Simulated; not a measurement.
# YC (hypothetical, Fm-3m): a volume series of phonon spectra

Wanted: mode Grüneisen parameters of YC (hypothetical) and a free-energy fit over volumes. The crystal structure is hypothetical: it was made by swapping elements on a known structure type.

Calculated with an electronic-structure code; DFT PBEsol, scalar-relativistic, plane waves, PAW.

### Step 1. The structure

Symmetry: Fm-3m, No. 225, cubic system. The conventional cell has a = 5.090 Å, b = 5.090 Å, c = 5.090 Å, α = 90.00°, β = 90.00°, γ = 90.00°. Y has 6 C at 2.54 Å nearest. Nearest to C lie 6 Y at 2.54 Å. Farther neighbours are not listed.

As a file:

```cif
data_structure
_symmetry_space_group_name_H-M 'Fm-3m'
_symmetry_Int_Tables_number 225
_cell_length_a 5.0897
_cell_length_b 5.0897
_cell_length_c 5.0897
_cell_angle_alpha 90.000
_cell_angle_beta 90.000
_cell_angle_gamma 90.000
_cell_volume 131.85
loop_
_atom_site_label
_atom_site_type_symbol
_atom_site_symmetry_multiplicity
_atom_site_Wyckoff_symbol
_atom_site_fract_x
_atom_site_fract_y
_atom_site_fract_z
_atom_site_occupancy
Y1 Y 4 a 0.00000 0.00000 0.00000 1
C1 C 4 b 0.50000 0.00000 0.00000 1
```

### Step 2. Probe on a coarse mesh

A cheap single point shows whether the cell is a metal or an insulator and how far it is from rest; that sets the k-mesh and the occupations of what follows.

Contents of input.yaml:

```yaml
crystal:
  lattice:
    - [0.0, 2.54487, 2.54487]
    - [2.54487, 0.0, 2.54487]
    - [2.54487, 2.54487, 0.0]
  atoms:
    - { symbol: "Y", position: [0.0, 0.0, 0.0] }
    - { symbol: C, position: [0.5, 0.5, 0.5] }
kpoints:
  mp_grid: { grid: [6, 6, 6] }
hamiltonian:
  xc: pbesol
scf:
  occupations: { method: gaussian, width: 0.1 }
output:
  forces: true
  stress: true
  eigenvalues: true
```

Started as:

```sh
$ dft run input.yaml --threads 4 --pin off --max-ram 8192MiB --backend cpu --events-out ev --progress --plain --runs-dir out
```

Numbers of over 12 decimals in the logs are rounded to 6 here.

The program printed:

```text
Engine: dft, aarch64-unknown-linux-gnu
Pseudopotentials: kind: paw
Pseudopotential: Y, paw, valence charge 11, recommended cutoff 420 eV (normal), Y.paw
Pseudopotential: C, paw, valence charge 4, recommended cutoff 420 eV (normal), C.paw
Functional definition: PBEsol
  exchange = pbesol_x
  correlation = pbesol_c
Crystal: 2 atoms, lattice volume = 32.963 Å³
Basis set: ecut = 420 eV, 645 PW (Γ), exchange–correlation on 50×50×50 points (8 copies of the dense FFT grid, shifted against one another)
Bands: 12, of which v1, the nominal top of the filled ones, is band 8 counted from 1 (7 counted from 0)
Symmetry: 48 space group operations
Space group: Fm-3m (ITA 225), of the structure as read, at distance tolerance 3.2e-5 Å
k-points: 16 of 216
Non-local potential: Y, projectors of the file, l = 0: 3, l = 1: 2, l = 2: 2, l = 3: 1
Non-local potential: C, projectors of the file, l = 0: 2, l = 1: 2, l = 2: 1
PAW form: soft (Blöchl's): semilocal exchange-correlation on the pseudo side does not see the compensation charge
PAW frozen core: Y, regenerated for the run's functional, and the local potential with it (the file was generated under x = pbe(κ = 0.804, μ = 0.219515), c = pbe(β = 0.066725))
PAW frozen core: C, regenerated for the run's functional, and the local potential with it (the file was generated under x = pbe(κ = 0.804, μ = 0.219515), c = pbe(β = 0.066725))
PAW one-centre angular grid: Y, 590 points (default); XC on 64 Gauss nodes
PAW one-centre angular grid: C, 110 points (default); XC on 64 Gauss nodes
Initial density: superposition of atomic densities (neutral atoms: chi_scale 0, normalization atom), corrected by the library's trained network
Initial wavefunctions: pseudopotential atomic-orbital guess
Functional: x = pbesol(κ = 0.804, μ = 0.123457), c = pbesol(β = 0.046)
SCF iter   1: F=—  HF=-4041.797615 eV  |F-HF|=—  |Δ(HF+E_count)|=         —  Δρ=9.09e-3  dr2=3.73e-2  ethr=1.77e-3  ⟨swp⟩=5.2  Hψ=998  notcnv=0
preconditioner: auto → none  [insulator: Δε(μ)=0.148 eV  Ē_g=16.331 eV  σ=0.100 eV  W_gap=0.70  n_scr=8 (ndim 8)  ℏωp=23.3 eV  f_vac=0.000  D(μ)=0.66/eV (n_scr^D=0)  ε∞_Penn≈3.0]
SCF iter   2: F=—  HF=-4041.787360 eV  |F-HF|=—  |Δ(HF+E_count)|=   1.03e-2  Δρ=1.73e-3  dr2=1.34e-3  ethr=2.49e-4  ⟨swp⟩=1.4  Hψ=333  notcnv=0
SCF iter   3: F=—  HF=-4041.787053 eV  |F-HF|=—  |Δ(HF+E_count)|=   3.07e-4  Δρ=3.07e-4  dr2=1.11e-5  ethr=8.95e-6  ⟨swp⟩=2.0  Hψ=228  notcnv=0
SCF iter   4: F=—  HF=-4041.787055 eV  |F-HF|=—  |Δ(HF+E_count)|=   1.90e-6  Δρ=4.16e-5  dr2=2.38e-7  ethr=7.42e-8  ⟨swp⟩=1.2  Hψ=189  notcnv=0
iter 5 did not close the SCF: its close was put off for the readings that it lacked (scf_convergence_deferred on its scf_iter line)
SCF iter   5: F=-4041.787055 eV  HF=-4041.787055 eV  |F-HF|=2.09e-9  |Δ(HF+E_count)|=   1.13e-7  Δρ=4.76e-6  dr2=3.06e-9  ethr=1.58e-9  ⟨swp⟩=2.4  Hψ=297  notcnv=0
SCF iter   6: F=-4041.787055 eV  HF=-4041.787055 eV  |F-HF|=2.86e-11  |Δ(HF+E_count)|=   2.44e-9  Δρ=6.16e-7  dr2=4.81e-11  ethr=2.04e-11  ⟨swp⟩=2.1  Hψ=621  notcnv=0
SCF 1 converged in 6 iterations: F = -4041.787055 eV  dr2 = 4.81e-11
  greatest PAW one-centre occupation: 0.993 electrons in one spin orbital (limit 2), on the Y atom at site 0 (counted from 0), in its partial waves of l = 0
SCF converged after 6 iterations
Free energy (F): -4041.787055 eV
Harris-Foulkes:  -4041.787055 eV  (|F-HF|=2.86e-11)
Internal energy: -4041.783947 eV  (E = F + TS)
E sigma→0 (E₀):  -4041.785501 eV
Entropy (-TS):   -0.003108 eV (-1.554 meV/atom)
Fermi energy:    9.989518 eV
--- Per-component energies (eV) ---
  E_band       = -75.027239
  E_kinetic    = 389.774132
  E_local      = -571.862169  (includes V_loc(G=0)·N_el)
  E_nonlocal   = 78.240386
  E_hartree    = 173.131316
  E_xc         = -219.295721
  E_vxc        = -257.361211  (∫ρ·V_xc dr)
  E_paw        = -2867.756972  (= ΣΔE_a)
  E_vpaw       = -60.081059  (= ΣTr[D̂ρ^β])
  E_aug_tail   = 0.000010  (compensation charges beyond the density's cutoff)
  E_ewald      = -1024.184804
  E_core_change = 0.169873  (= ΣΔE_core)
  E_smearing   = -0.003108  (= −TS)
  E_closure    = -0.000000  (closes the sum)
  Σ components = -4041.787055   (vs F -4041.787055, Δ=0.00e0)
--- Forces (eV/Å), atoms counted from 1 ---
  atom   1  Y     -0.00000000     0.00000000     0.00000000
  atom   2  C      0.00000000    -0.00000000    -0.00000000
  max |Σ_I F_I| component: 2.30e-30 eV/Å
--- Stress (GPa, compression-positive) ---
       -4.243230       0.000000      -0.000000
        0.000000      -4.243230      -0.000000
       -0.000000       0.000000      -4.243230
  P = ⅓ Tr σ = -4.2432 GPa (-42.432 kbar)
--- Band table (eV; the first three rows and the last of 16) ---
  k-point 0: bands = [... 4 lower, 0.5484, 11.5315, 11.5315, 11.5315, 13.2711, 13.2711, 13.2711, 14.9444]
  k-point 1: bands = [... 4 lower, 1.0209, 9.9018, 10.5115, 10.5115, 13.7235, 13.9078, 13.9078, 16.4249]
  k-point 2: bands = [... 4 lower, 2.0868, 7.7847, 9.3676, 9.3676, 14.6491, 15.3383, 15.3383, 18.2508]
  k-point 15: bands = [... 4 lower, 1.8535, 9.1966, 9.3919, 9.4893, 13.0981, 16.0381, 17.6034, 17.6258]
```

Run time: 0.3 s. Hardware: 4 threads of Arm Neoverse V2, shared host; peak memory 0.27 GiB.

The column dr2 measures how far the density is from self-consistency, as an energy; F and HF (Harris–Foulkes) agree once it is small.

This step gave:

| Quantity | Value |
| --- | --- |
| pressure | -4.243 GPa |
| volume per atom | 16.48 Å³ |
| gap on the k-mesh | 0 eV |

The start is under -4.2 GPa at this level and looks like a metal on this mesh.

### Step 3. Finding the static equilibrium

Phonons are second derivatives about a minimum, so cell and atoms are relaxed first, inside the symmetry of the start.

input.yaml, as its differences from that of step 2:

```diff
@@ -9,3 +9,3 @@
 kpoints:
-  mp_grid: { grid: [6, 6, 6] }
+  mp_grid: { grid: [14, 14, 14] }
 hamiltonian:
@@ -18 +18,6 @@
   eigenvalues: true
+relax:
+  adjacent_minimum: "off"
+  f_tol: 0.005
+  max_steps: 80
+  cell: { stress_tol: 0.05 }
```

The program printed:

```text
[...]
Crystal: 2 atoms, lattice volume = 32.963 Å³
Basis set: ecut = 420 eV, 645 PW (Γ), exchange–correlation on 50×50×50 points (8 copies of the dense FFT grid, shifted against one another)
Bands: 12, of which v1, the nominal top of the filled ones, is band 8 counted from 1 (7 counted from 0)
Symmetry: 48 space group operations
[...]
k-points: 104 of 2744
[...]
SCF iter   1: F=—  HF=-4041.770292 eV  |F-HF|=—  |Δ(HF+E_count)|=         —  Δρ=8.25e-3  dr2=2.98e-2  ethr=1.77e-3  ⟨swp⟩=5.2  Hψ=6403  notcnv=0
[...]
SCF iter   6: F=-4041.761894 eV  HF=-4041.761894 eV  |F-HF|=7.76e-10  |Δ(HF+E_count)|=   2.04e-8  Δρ=2.55e-6  dr2=1.39e-9  ethr=4.86e-10  ⟨swp⟩=2.8  Hψ=4649  notcnv=0
SCF 1 converged in 6 iterations: F = -4041.761894 eV  dr2 = 1.39e-9
[...]
relax step   1: F+E_penalty+E_count = -4041.76189446 eV  Δ(F+E_penalty+E_count) = +0.000e0 eV  max|allowed force component| = 5.588e-30 eV/Å  Δτ_max = 0.0000 Å  P = -4.233 GPa  Ω = 32.963 Å³  (6 SCF iters, dr2 threshold 1.00e-7 eV, accepted)
Crystal: 2 atoms, lattice volume = 30.374 Å³
Basis set: ecut = 420 eV, 609 PW (Γ), exchange–correlation on 50×50×50 points (8 copies of the dense FFT grid, shifted against one another)
[...]
iter 1 solved again at ethr=1.30e-4 eV; its pass at ethr=3.10e-3 eV (dr2=1.96e-2 eV) is discarded
[...]
SCF iter   6: F=-4041.747148 eV  HF=-4041.747148 eV  |F-HF|=3.32e-11  |Δ(HF+E_count)|=  3.68e-10  Δρ=3.80e-7  dr2=4.32e-11  ethr=8.72e-12  ⟨swp⟩=1.0  Hψ=3276  notcnv=0
SCF 2 converged in 6 iterations: F = -4041.747148 eV  dr2 = 4.32e-11
relax step   2: F+E_penalty+E_count = -4041.74714773 eV  Δ(F+E_penalty+E_count) = +1.475e-2 eV  max|allowed force component| = 9.532e-31 eV/Å  Δτ_max = 0.0000 Å  P = +7.127 GPa  Ω = 30.374 Å³  energy of the carried Pulay correction = +2.463e-3 eV  (6 SCF iters, dr2 threshold 2.00e-7 eV, rejected (line search))
Crystal: 2 atoms, lattice volume = 31.948 Å³
[...]
SCF iter   6: F=-4041.777575 eV  HF=-4041.777575 eV  |F-HF|=0.00e0  |Δ(HF+E_count)|=  1.27e-11  Δρ=7.64e-8  dr2=1.59e-12  ethr=1.00e-12  ⟨swp⟩=5.2  Hψ=4356  notcnv=0
SCF 3 converged in 6 iterations: F = -4041.777575 eV  dr2 = 1.59e-12
relax step   3: F+E_penalty+E_count = -4041.77757544 eV  Δ(F+E_penalty+E_count) = -1.568e-2 eV  max|allowed force component| = 1.643e-29 eV/Å  Δτ_max = 0.0000 Å  P = -0.318 GPa  Ω = 31.948 Å³  energy of the carried Pulay correction = +9.419e-4 eV  (6 SCF iters, accepted)
[...]
relax step   4: F+E_penalty+E_count = -4041.77772615 eV  Δ(F+E_penalty+E_count) = -1.507e-4 eV  max|allowed force component| = 2.021e-30 eV/Å  Δτ_max = 0.0000 Å  P = +0.016 GPa  Ω = 31.868 Å³  energy of the carried Pulay correction = +1.017e-3 eV  (6 SCF iters, dr2 threshold 2.00e-7 eV, accepted)
Basis set: ecut = 420 eV, 609 PW (Γ), exchange–correlation on 48×48×48 points (8 copies of the dense FFT grid, shifted against one another)
[...]
SCF iter   8: F=-4041.776885 eV  HF=-4041.776885 eV  |F-HF|=4.55e-13  |Δ(HF+E_count)|=    0.00e0  Δρ=2.24e-10  dr2=1.43e-17  ethr=1.00e-12  ⟨swp⟩=2.0  Hψ=3316  notcnv=0
SCF 5 converged in 8 iterations: F = -4041.776885 eV  dr2 = 1.43e-17
relax step   5: F+E_penalty+E_count = -4041.77688479 eV  Δ(F+E_penalty+E_count) = +8.414e-4 eV  max|allowed force component| = 2.671e-30 eV/Å  Δτ_max = 0.0000 Å  P = -0.026 GPa  Ω = 31.868 Å³  stress off target by 2.56e-2 GPa  SCF on the basis re-selected at this cell (its energy is not comparable with the rows above)  (8 SCF iters)
basis re-selected at this cell: Δ(F+E_penalty+E_count) = +8.414e-4 eV, ΔP = -0.042 GPa vs the last step (what re-selecting the basis moved, of the pressure what is left beyond the Pulay correction that the steps carried, after the strain that the cell walked since its last selection, with what the two solves' SCF thresholds leave and, on support functions, any second-order correction that the steps lacked; it is no measure of the basis error at this ecutwfc). The dense FFT grid was sized anew with the basis: this SCF ran on 24×24×24 points, the steps before it on 25×25×25, so part of this shift can come from that change (see relax.cell in the input reference). [rest of the remark cut]
SCF converged after 8 iterations
Free energy (F): -4041.776885 eV
[...]
Internal energy: -4041.770244 eV  (E = F + TS)
E sigma→0 (E₀):  -4041.773564 eV
Entropy (-TS):   -0.006641 eV (-3.321 meV/atom)
Fermi energy:    10.397422 eV
[...]
--- Stress (GPa, compression-positive) ---
       -0.025611      -0.000000      -0.000000
       -0.000000      -0.025611      -0.000000
       -0.000000      -0.000000      -0.025611
  P = ⅓ Tr σ = -0.0256 GPa (-0.256 kbar)
--- Band table (eV; the first three rows and the last of 104) ---
  k-point 0: bands = [... 4 lower, 0.9106, 12.0089, 12.0089, 12.0089, 13.7450, 13.7450, 13.7450, 15.4958]
  k-point 1: bands = [... 4 lower, 1.0089, 11.5750, 11.7288, 11.7288, 13.8925, 13.8925, 13.9041, 15.8438]
  k-point 2: bands = [... 4 lower, 1.2884, 10.6759, 11.1488, 11.1488, 14.1451, 14.2513, 14.2513, 16.6976]
  k-point 103: bands = [... 4 lower, 2.3639, 9.4651, 9.6869, 9.7833, 14.4416, 15.7759, 18.3089, 18.6256]
--- Relaxed structure (4 steps of the walk, 3 accepted, 1 SCFs on fresh bases) ---
  F+E_penalty+E_count = -4041.77688479 eV   max|allowed force component| = 2.671e-30 eV/Å   (the final SCF, on the basis selected at the relaxed cell)
  cell:  # Å, volume = 31.8684 Å³
    - [0, 2.516384, 2.516384]
    - [2.516384, 0, 2.516384]
    - [2.516384, 2.516384, 0]
  atoms:
    - { symbol: Y, position: [0, 0, 0] }
    - { symbol: C, position: [0.5, 0.5, 0.5] }
```

Wall time 3 s (4 threads); peak memory 0.35 GiB; 10 s of CPU time.

The steps of the relaxation:

| step | energy less that of the first step (eV) | largest force component (eV/Å) | pressure (GPa) | volume (Å³) |
| --- | --- | --- | --- | --- |
| 1 | 0.0000 | 0.0000 | -4.23 | 32.96 |
| 2 | 0.0147 | 0.0000 | 7.13 | 30.37 |
| 3 | -0.0157 | 0.0000 | -0.32 | 31.95 |
| 4 | -0.0158 | 0.0000 | 0.02 | 31.87 |
| 5* | -0.0150 | 0.0000 | -0.03 | 31.87 |

Relaxation steps marked * repeat the geometry before them on a plane-wave basis chosen anew for their cell, so energy and pressure can jump there. Relaxation step 2 was tried and not accepted.

The run keeps the 48 symmetry operations that it works with, so distortions that break them were not tested.

| conventional cell, symmetrised | before | after | change |
| --- | --- | --- | --- |
| a (Å) | 5.090 | 5.033 | -1.1 % |
| b (Å) | 5.090 | 5.033 | -1.1 % |
| c (Å) | 5.090 | 5.033 | -1.1 % |
| volume (Å³/atom) | 16.48 | 15.93 | -3.3 % |

Final coordinates:

```xyz
2
Lattice="0.0000 2.5164 2.5164 2.5164 0.0000 2.5164 2.5164 2.5164 0.0000" Properties=species:S:1:pos:R:3 pbc="T T T"
Y     0.0000    0.0000    0.0000
C     2.5164    2.5164    2.5164
```

Numbers from this step:

- pressure: -0.02561 GPa
- volume per atom: 15.93 Å³

The relaxation ends with a pressure of -0.03 GPa.

### Step 4. Relaxing to small residual forces and stress

The relaxation is repeated with tighter thresholds on force and stress, since phonons are sensitive to what is left; a change of mesh or smearing in the input moves the cell too.

Contents of input.yaml:

```yaml
crystal:
  lattice:
    - [0.0, 2.5163843632, 2.5163843632]
    - [2.5163843632, 0.0, 2.5163843632]
    - [2.5163843632, 2.5163843632, 0.0]
  atoms:
    - { symbol: "Y", position: [0.0, 0.0, 0.0] }
    - { symbol: C, position: [0.5, 0.5, 0.5] }
kpoints:
  mp_grid: { grid: [16, 16, 16] }
hamiltonian:
  xc: pbesol
scf:
  occupations: { method: methfessel_paxton, width: 0.15 }
output:
  forces: true
  stress: true
  eigenvalues: true
relax:
  adjacent_minimum: "off"
  f_tol: 0.001
  max_steps: 60
  cell: { stress_tol: 0.01 }
```

The program printed:

```text
[...]
Crystal: 2 atoms, lattice volume = 31.868 Å³
Basis set: ecut = 420 eV, 609 PW (Γ), exchange–correlation on 48×48×48 points (8 copies of the dense FFT grid, shifted against one another)
Bands: 12, of which v1, the nominal top of the filled ones, is band 8 counted from 1 (7 counted from 0)
Symmetry: 48 space group operations
[...]
k-points: 145 of 4096
[...]
k-point 144: bands = [... 4 lower, 2.3898, 9.3778, 9.7171, 9.7171, 15.1067, 15.1067, 18.3098, 18.7729]
--- Relaxed structure (1 steps of the walk, 1 accepted, 1 SCFs on fresh bases) ---
[...]
cell:  # Å, volume = 31.8684 Å³
    - [0.0, 2.5163843632, 2.5163843632]
    - [2.5163843632, 0.0, 2.5163843632]
    - [2.5163843632, 2.5163843632, 0.0]
  atoms:
    - { symbol: Y, position: [0.0, 0.0, 0.0] }
    - { symbol: C, position: [0.500000, 0.500000, 0.500000] }
[key lines of the parts left out:]
SCF converged after 5 iterations
Free energy (F): -4041.771098 eV
Fermi energy:    10.384583 eV
P = ⅓ Tr σ = -0.0059 GPa (-0.059 kbar)
```

It took 1.6 s on 4 threads; peak memory 0.36 GiB; 5.6 s of CPU time.

Little changed from the start: no atom moved by 0.005 Å and no cell edge by 0.1 %.

Numbers from this step:

```yaml
pressure: -0.005940 GPa
```

The residual pressure is -0.0059 GPa, small enough for phonons.

(Continued in part 2 of 4.)

[Logs are printed without paths, hosts, clocks, repeated set-up lines and the standing remarks that a program may print on its own settings, such as how far it seeks lower states.]

[Hosts, paths, dates, database ids (printed as entryN), source tags and the programs' standing remarks are cut or masked in the printed files.]

[A step with changed settings may run another functional than the one named; its input shows which.]

[Of the runs on displaced cells, only some may be shown.]
